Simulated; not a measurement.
# Electron–phonon scattering in TiCo (Pm-3m), part 2 of 5

Question: is the lattice of TiCo (Pm-3m) stable, and if so, what are its coupling constant and resistivity?

DFT PBE, scalar-relativistic, plane waves, PAW; PAW set soft_1.

So far. Step 2 (Relaxing cell and atoms): The largest force is now zero by symmetry and the largest stress component 0.0047 GPa, small enough for phonons. The relaxed cell has a = 2.985 Å (conventional setting).

### Step 3. Phonons by linear response: q 2×2×2, k 6×6×6

Before any scattering is computed, the phonons show whether the structure is a minimum.

Input file input.yaml:

```yaml
crystal:
  lattice:
    - [2.9853474129, 0.0, 0.0]
    - [0.0, 2.9853474129, 0.0]
    - [0.0, 0.0, 2.9853474129]
  atoms:
    - { symbol: Ti, position: [0.0, 0.0, 0.0] }
    - { symbol: Co, position: [0.5, 0.5, 0.5], spin: 1.09 }
kpoints:
  mp_grid: { grid: [6, 6, 6] }
hamiltonian:
  xc: pbe
  pseudopotentials: { kind: paw, paw: { folder: soft_1 } }
scf:
  occupations: { method: gaussian, width: 0.15 }
output:
  eigenvalues: true
  populations: true
magnetization:
  spin_polarized: true
phonons:
  method: dfpt
  qmesh: [2, 2, 2]
  temperatures: { t_max: 1000, t_step: 50 }
  qpath:
    path:
      - [[0.0, 0.0, 0.0], [0.0, 0.5, 0.0], [0.5, 0.5, 0.0], [0.0, 0.0, 0.0], [0.5, 0.5, 0.5], [0.0, 0.5, 0.0]]
      - [[0.5, 0.5, 0.5], [0.5, 0.5, 0.0]]
    npoints: 10
```

The run is started by

```
dft run input.yaml --threads 4 --pin off --max-ram 20480MiB --backend cpu --events-out ev --progress --plain --runs-dir out
```

Numbers of over 12 decimals in the logs are rounded to 6 here.

What it wrote:

```text
[...]
Crystal: 2 atoms, lattice volume = 26.606 Å³
Basis set: ecut = 420 eV, 485 PW (Γ), exchange–correlation on 40×40×40 points (8 copies of the dense FFT grid, shifted against one another)
Bands: 20, of which v1, the nominal top of the filled ones, is band 15 counted from 1 (14 counted from 0)
Symmetry: 48 space group operations
[...]
k-points: 20 of 216
[...]
Starting moments: Σ|m| = 1.09 μB on 1 of 2 sites
[...]
SCF 1 converged in 17 iterations: F = -7626.627218 eV  dr2 = 2.90e-9
[...]
a single point of the input's cell can leave the moments in the input for a lower state (scf.lower_state_search): this run first made a single point of its cell. This run's own SCFs start from the density of the state that the single point found, with the moments in the input. The single point stayed on the moments in the input.
[...]
Stability of the state it starts from, as read at its close in the collinear treatment: not read negative (Ritz values of 1 − χ₀K, real part plus size of imaginary part, from 0.22 to 0.23, by its mixing steps under the symmetry group of the SCF that read it); its run was given moments
[...]
SCF iter   5: F=-7626.627218 eV  HF=-7626.627218 eV  |F-HF|=8.19e-12  |Δ(HF+E_count)|=  9.09e-13  Δρ=8.63e-8 (↑8.63e-8 ↓7.48e-8)  dr2=6.37e-12  dr2_m=4.53e-14  M=0.441 μB ∫|m|=0.736 μB  ethr=1.00e-12  ⟨swp⟩=3.2  Hψ=2949  notcnv=0
SCF 2 converged in 5 iterations: F = -7626.627218 eV  dr2 = 6.37e-12
[...]
SCF iter   4: F=-7626.627218 eV  HF=-7626.627218 eV  |F-HF|=2.73e-12  |Δ(HF+E_count)|=  1.09e-11  Δρ=4.06e-8 (↑3.98e-8 ↓4.06e-8)  dr2=1.92e-12  dr2_m=6.63e-14  M=0.441 μB ∫|m|=0.736 μB  ethr=1.00e-12  ⟨swp⟩=1.4  Hψ=1875  notcnv=0
SCF 3 converged in 4 iterations: F = -7626.627218 eV  dr2 = 1.92e-12
phonons: the bands overlap, so this run is a metal and interpolates without the dipole-dipole term. If the crystal is really an insulator or semiconductor, its LO-TO splitting is missing
NSCF: frozen V_eff on 20 k-points
[...]
DFPT response loops at q = (0, 0, 0) (fractional): preconditioner auto → Kerker (q_TF=auto, 2.768 Å⁻¹) (partly filled bands, converged f_vac=0.000); β = 1.00, the filter's whole step (`scf.mixing.beta` (0.30) is not read by the response loops under this deck's `scf.mixing.preconditioner`; to damp them name `kerker` or `kerker_dos`, under which they read `scf.mixing.beta`, and type it under 1.00, their step now; both keys bind the ground state too); Broyden in place of MSR1
[...]
SCF converged after 5 iterations
Magnetization: 0.4412 μB (14.7206 up, 14.2794 down)
Absolute magnetization: 0.7362 μB (∫|ρ↑−ρ↓|, with the PAW one-centre terms)
[...]
Per-site moments (μB) at R_I (Å): [(-0.078026, 1.066472), (0.586871, 1.066472)]
Free energy (F): -7626.627218 eV
[...]
Internal energy: -7626.599335 eV  (E = F + TS)
E sigma→0 (E₀):  -7626.613276 eV
Entropy (-TS):   -0.027883 eV (-13.942 meV/atom)
Fermi energy:    16.627802 eV
[...]
--- Band table (eV; the first three rows and the last of 40) ---
  k-point 0 ↑: bands = [... 11 lower, 14.9136, 14.9136, 14.9136, 17.2150, 17.2150, 19.3020, 19.3020, 19.3020, ... 1 higher]
  k-point 1 ↑: bands = [... 11 lower, 14.8783, 14.8783, 15.0019, 16.9644, 17.2879, 18.6636, 18.6636, 19.1936, ... 1 higher]
  k-point 2 ↑: bands = [... 11 lower, 14.8273, 14.8273, 15.1938, 16.3350, 16.9998, 17.6789, 17.6789, 18.9613, ... 1 higher]
  k-point 19 ↓: bands = [... 11 lower, 14.4569, 14.4569, 14.4569, 16.4435, 16.4435, 19.6817, 19.6817, 23.7189, ... 1 higher]
--- Phonons (Γ-DFPT): 2 representative perturbations + reference (Σ response iterations 6) ---
  ASR residual: 3.955e-5 → 0.000e0 eV/Å²; symmetrization residual: 1.516e-6 eV/Å²
  ASR residual per site (eV/Å²): 3.34e-5 3.96e-5
  Γ frequencies (cm⁻¹): 0.00 0.00 0.00 216.74 216.74 216.74
--- Phonons (arbitrary-q DFPT): 4 irreducible q on the 2×2×2 mesh ---
  q = [0.0000, 0.0000, 0.0000] (star 1, of the zone-centre solve; hermiticity 6.65e-7, symmetrization 1.91e-12): -0.00 -0.00 0.00 216.74 216.74 216.74
  q = [0.0000, 0.0000, -0.5000] (star 3, 4 solved perturbations in 208 linear systems a pass and spin channel, the states on 64 of 216 k-point pairs; hermiticity 1.64e-10, symmetrization 6.23e-11): -186.65 143.63 143.63 159.92 159.92 175.42
[...]
sum rule: each row above includes the acoustic sum rule's correction from the zone centre's row sums; it moved no ω² by more than (0.44 cm⁻¹)²
  mesh force constants: q→R imaginary residual 1.43e-17; ASR residual 3.955e-5 → 0.000e0 eV/Å²; symmetrization residual 3.553e-15 eV/Å²
  interpolated dispersion: 62 rows × 6 modes
  density of states and harmonic sums: on the 22×22×22 q-mesh, interpolated from the force constants of a 2×2×2 supercell (no non-analytic term)
  largest difference from the sums on the solved wave vectors: F 9.96e-2 eV, S 1.38e-4 and C_V 4.19e-5 eV/K
  zero-point energy: 0.058323 eV/cell   skipped modes (ω ≤ 0): 119, of them read as no rigid motion or as one in doubt: 116 (2.971e-1 modes/cell left out, lowest -186.65 cm⁻¹)   left out of the sums: 4.96e-2 of the cell's modes: C_V's classical limit lies that fraction below 3 k_B per atom; for a crystal, a wire or a layer, F and S can be off by more, and a phonons.interpolated_qmesh denser along its periods is the remedy for the sampling
--- Löwdin populations: 2 sites ---
  site symbol       q [e]    m [muB]
     0     Ti     11.8394    -0.1201
     1     Co     16.8038     0.5914
  spilling = 0.012304 (of n_electrons = 29.000000)
```

Wall time 16 s (4 threads of Arm Neoverse V2, shared host); peak memory 0.72 GiB; 55 s of CPU time.

This step gave:

```yaml
magnetization: 0.4412 μB
absolute_magnetization: 0.7362 μB
site_moments: -0.07803, 0.5869 μB
share_of_imaginary_modes_in_the_plain_interpolation_between_solved_wavevectors: 0.0457
highest_frequency_solved_or_plainly_interpolated: 273.7 cm⁻¹
```

Solved on the 2×2×2 mesh alone; all other wavevectors are interpolated. The phonon branches at the labelled points (cm⁻¹):

| point | branch 1 | branch 2 | branch 3 | branch 4 | branch 5 | branch 6 |
| --- | --- | --- | --- | --- | --- | --- |
| Γ | 0 | 0 | 0 | 217 | 217 | 217 |
| halfway | -108 | 81 | 81 | 182 | 200 | 200 |
| X | -187 | 144 | 144 | 160 | 160 | 175 |
| halfway | 88 | 136 | 145 | 161 | 170 | 226 |
| M | 124 | 124 | 128 | 161 | 269 | 269 |
| halfway | 55 | 103 | 133 | 163 | 186 | 203 |
| Γ | 0 | 0 | 0 | 217 | 217 | 217 |
| halfway | 113 | 113 | 144 | 188 | 208 | 208 |
| R | 141 | 141 | 141 | 274 | 274 | 274 |
| halfway | 124 | 137 | 138 | 219 | 220 | 228 |
| X | -187 | 144 | 144 | 160 | 160 | 175 |
| jump to R | 141 | 141 | 141 | 274 | 274 | 274 |
| halfway | 133 | 133 | 134 | 225 | 271 | 271 |
| M | 124 | 124 | 128 | 161 | 269 | 269 |

The phonon branches as a text plot (rows in cm⁻¹):

```
    264 |             ***                   *******       *******
    245 |           ***  *                 *      **        *
    226 |            *    *       *      **         *        *
    207 |****      **     ******** ******            **
    187 |   ***   *          ***     ** *            ****     *
    168 |    ******************        *               ***     **
    149 |       ****      ***           *    *****   ******
    130 |      *   ********  *         * *****   *****     ******
    111 |     *     **    ****       ** *            *
     91 |    *             ** *        *
     72 |   *                  *    *
     53 |  *                 *  *    **
     34 | *                     *  *
     15 |*                       *  *
     -4 |                         **                  *
    -24 |*                    * **
    -43 | *        *           *
    -62 |  *
    -81 |
   -100 |   *
   -120 |         *
   -139 |    *                                         *
   -158 |     *
   -177 |      ***                                      **
         Γ      X      M          Γ            R        X|R     M
```

Lowest modes at the softest wavevector of the mesh. The modes at q = (0.000, 0.500, 0.000) (shares of kinetic energy by element, %) (negative means imaginary):

```csv
mode,frequency (cm⁻¹),Ti %,Co %
1,-186.7,100,0
2,143.6,0,100
3,143.6,0,100
4,159.9,100,0
5,159.9,100,0
6,175.4,0,100
```

Displacements in mode 1 (-186.7 cm⁻¹), the largest set to 1, in the home cell:
```
Ti1 0.00 1.00 0.00
Co2 0.00 0.00 0.00
```

Displacements in mode 6 (175.4 cm⁻¹), the largest set to 1, in the home cell:
```
Ti1 0.00 0.00 0.00
Co2 0.00 1.00 0.00
```

Among the solved wavevectors the lowest mode, translations apart, is -187 cm⁻¹, imaginary.

### Step 4. Lattice stability: q 2×2×2, k 8×8×8

An imaginary mode on so few k-points may come from the sampling, so the phonons are repeated with another k mesh.

Changes to input.yaml since step 3:

```diff
@@ -9,3 +9,3 @@
 kpoints:
-  mp_grid: { grid: [6, 6, 6] }
+  mp_grid: { grid: [8, 8, 8] }
 hamiltonian:
```

What it wrote:

```text
[...]
Crystal: 2 atoms, lattice volume = 26.606 Å³
Basis set: ecut = 420 eV, 485 PW (Γ), exchange–correlation on 40×40×40 points (8 copies of the dense FFT grid, shifted against one another)
Bands: 20, of which v1, the nominal top of the filled ones, is band 15 counted from 1 (14 counted from 0)
Symmetry: 48 space group operations
[...]
k-points: 35 of 512
[...]
Starting moments: Σ|m| = 1.09 μB on 1 of 2 sites
[...]
SCF 1 converged in 13 iterations: F = -7626.630215 eV  dr2 = 1.77e-8
[...]
SCF iter  10: F=-7626.630215 eV  HF=-7626.630215 eV  |F-HF|=0.00e0  |Δ(HF+E_count)|=  3.64e-12  Δρ=1.21e-8 (↑1.21e-8 ↓1.15e-8)  dr2=7.92e-14  dr2_m=5.13e-15  M=0.905 μB ∫|m|=1.136 μB  ethr=1.00e-12  ⟨swp⟩=3.7  Hψ=5090  notcnv=0
SCF 2 converged in 10 iterations: F = -7626.630215 eV  dr2 = 7.92e-14
[...]
SCF iter   5: F=-7626.630215 eV  HF=-7626.630215 eV  |F-HF|=9.09e-13  |Δ(HF+E_count)|=  1.82e-12  Δρ=6.73e-8 (↑5.45e-8 ↓6.73e-8)  dr2=3.68e-12  dr2_m=1.13e-14  M=0.905 μB ∫|m|=1.136 μB  ethr=1.00e-12  ⟨swp⟩=1.6  Hψ=1882  notcnv=0
SCF 3 converged in 5 iterations: F = -7626.630215 eV  dr2 = 3.68e-12
[...]
SCF converged after 10 iterations
Magnetization: 0.9053 μB (14.9527 up, 14.0473 down)
Absolute magnetization: 1.1396 μB (∫|ρ↑−ρ↓|, with the PAW one-centre terms)
[...]
Per-site moments (μB) at R_I (Å): [(-0.037077, 1.066472), (1.014346, 1.066472)]
Free energy (F): -7626.630215 eV
[...]
Internal energy: -7626.609917 eV  (E = F + TS)
E sigma→0 (E₀):  -7626.620066 eV
Entropy (-TS):   -0.020298 eV (-10.149 meV/atom)
Fermi energy:    16.556559 eV
[...]
--- Band table (eV; the first three rows and the last of 70) ---
  k-point 0 ↑: bands = [... 11 lower, 14.6976, 14.6976, 14.6976, 17.0788, 17.0788, 19.2935, 19.2935, 19.2935, ... 1 higher]
  k-point 1 ↑: bands = [... 11 lower, 14.6753, 14.6753, 14.7454, 16.9485, 17.1253, 18.9041, 18.9041, 19.2344, ... 1 higher]
  k-point 2 ↑: bands = [... 11 lower, 14.6286, 14.6286, 14.8662, 16.5936, 17.0931, 18.1397, 18.1397, 19.0860, ... 1 higher]
  k-point 34 ↓: bands = [... 11 lower, 14.4937, 14.4937, 14.4937, 16.7001, 16.7001, 19.7529, 19.7529, 23.7562, ... 1 higher]
[...]
ASR residual: 7.687e-6 → 0.000e0 eV/Å²; symmetrization residual: 1.803e-6 eV/Å²
  ASR residual per site (eV/Å²): 7.69e-6 5.76e-6
  Γ frequencies (cm⁻¹): 0.00 0.00 0.00 225.50 225.50 225.50
--- Phonons (arbitrary-q DFPT): 4 irreducible q on the 2×2×2 mesh ---
[...]
q = [-0.5000, -0.5000, -0.5000] (star 1, 2 solved perturbations on 75 of 512 k-point pairs; hermiticity 5.33e-13, symmetrization 7.54e-13): 177.51 177.51 177.51 268.17 268.17 268.17
[...]
interpolated dispersion: 62 rows × 6 modes
[...]
zero-point energy: 0.071844 eV/cell   skipped modes (ω ≤ 0): 3   left out of the sums: 4.70e-5 of the cell's modes: C_V's classical limit lies that fraction below 3 k_B per atom; for a crystal, a wire or a layer, F and S can be off by more, and a phonons.interpolated_qmesh denser along its periods is the remedy for the sampling
--- Löwdin populations: 2 sites ---
  site symbol       q [e]    m [muB]
     0     Ti     11.8649    -0.0567
     1     Co     16.7710     1.0057
  spilling = 0.012553 (of n_electrons = 29.000000)
```

Elapsed: 25 s, on 4 threads; peak memory 0.73 GiB.

This step gave:

| Quantity | Value |
| --- | --- |
| magnetization | 0.9053 μB |
| absolute magnetization | 1.140 μB |
| site moments | -0.03708, 1.014 μB |
| zero point energy | 0.07184 eV/cell |
| share of imaginary modes in the plain interpolation between solved wavevectors | 0 |
| highest frequency, solved or plainly interpolated | 326.4 cm⁻¹ |
| Debye temperature (second moment) | 374 K |

Solved on the 2×2×2 mesh alone; all other wavevectors are interpolated. The phonon branches at the labelled points (cm⁻¹):

```
    point  branch 1  branch 2  branch 3  branch 4  branch 5  branch 6
        Γ         0         0         0       226       226       226
  halfway        88        88       148       209       209       273
        X       156       156       166       166       188       326
  halfway       156       157       158       164       233       303
        M       142       142       159       161       279       279
  halfway       114       131       165       196       242       262
        Γ         0         0         0       226       226       226
  halfway       145       145       166       231       245       245
        R       178       178       178       268       268       268
  halfway       155       159       166       220       232       289
        X       156       156       166       166       188       326
jump to R       178       178       178       268       268       268
  halfway       160       160       170       220       274       274
        M       142       142       159       161       279       279
```

The phonon branches as a text plot (rows in cm⁻¹):

```
    320 |      ****                                    ***
    306 |     *    *                                  *
    292 |    *      **                              **
    279 |   *         *****                       **        *****
    265 |            **   ****              ******        **
    252 |           *      ** *         ****      *        *
    238 | **                 ****    ****          **       *
    224 |***                   ******  *            **       *
    211 |   *      *          **     **               *
    197 |    **   *          *                       * *
    184 |      ***         **                 **      * ***   *
    170 |    *******     *****          *  ***  ****************
    156 |       ***********   *        * ***       *******   ****
    143 |   *  *     ********        ** *                      **
    129 |                  *** *       *
    116 |     *              **
    102 |  * *                **    ***
     88 |   *                   *
     75 | *                    *    *
     61 |                       *
     48 |  *                    ** *
     34 |**                      * *
     20 |*                       *
      7 |                         *
         Γ      X      M          Γ            R        X|R     M
```

Lowest modes at the softest wavevector of the mesh. The modes at q = (0.500, 0.000, 0.500) (shares of kinetic energy by element, %):

```csv
mode,frequency (cm⁻¹),Ti %,Co %
1,142.5,9,91
2,142.5,9,91
3,159.3,100,0
4,161.2,0,100
5,278.8,91,9
6,278.8,91,9
```

Displacements in mode 2 (142.5 cm⁻¹), the largest set to 1, in the home cell:
```
Ti1 -0.35  0.00 -0.03
Co2 -0.10  0.00 -1.00
```

Displacements in mode 3 (159.3 cm⁻¹), the largest set to 1, in the home cell:
```
Ti1 0.00 1.00 0.00
Co2 0.00 0.00 0.00
```

Among the solved wavevectors the lowest mode, translations apart, is 142 cm⁻¹, so these are real on this k mesh.

(Part 2 of 5 ends here.)

[Logs are printed without paths, hosts, clocks, repeated set-up lines and the standing remarks that a program may print on its own settings, such as how far it seeks lower states.]

[Hosts, paths, dates, database ids (printed as entryN), source tags and the programs' standing remarks are cut or masked in the printed files.]
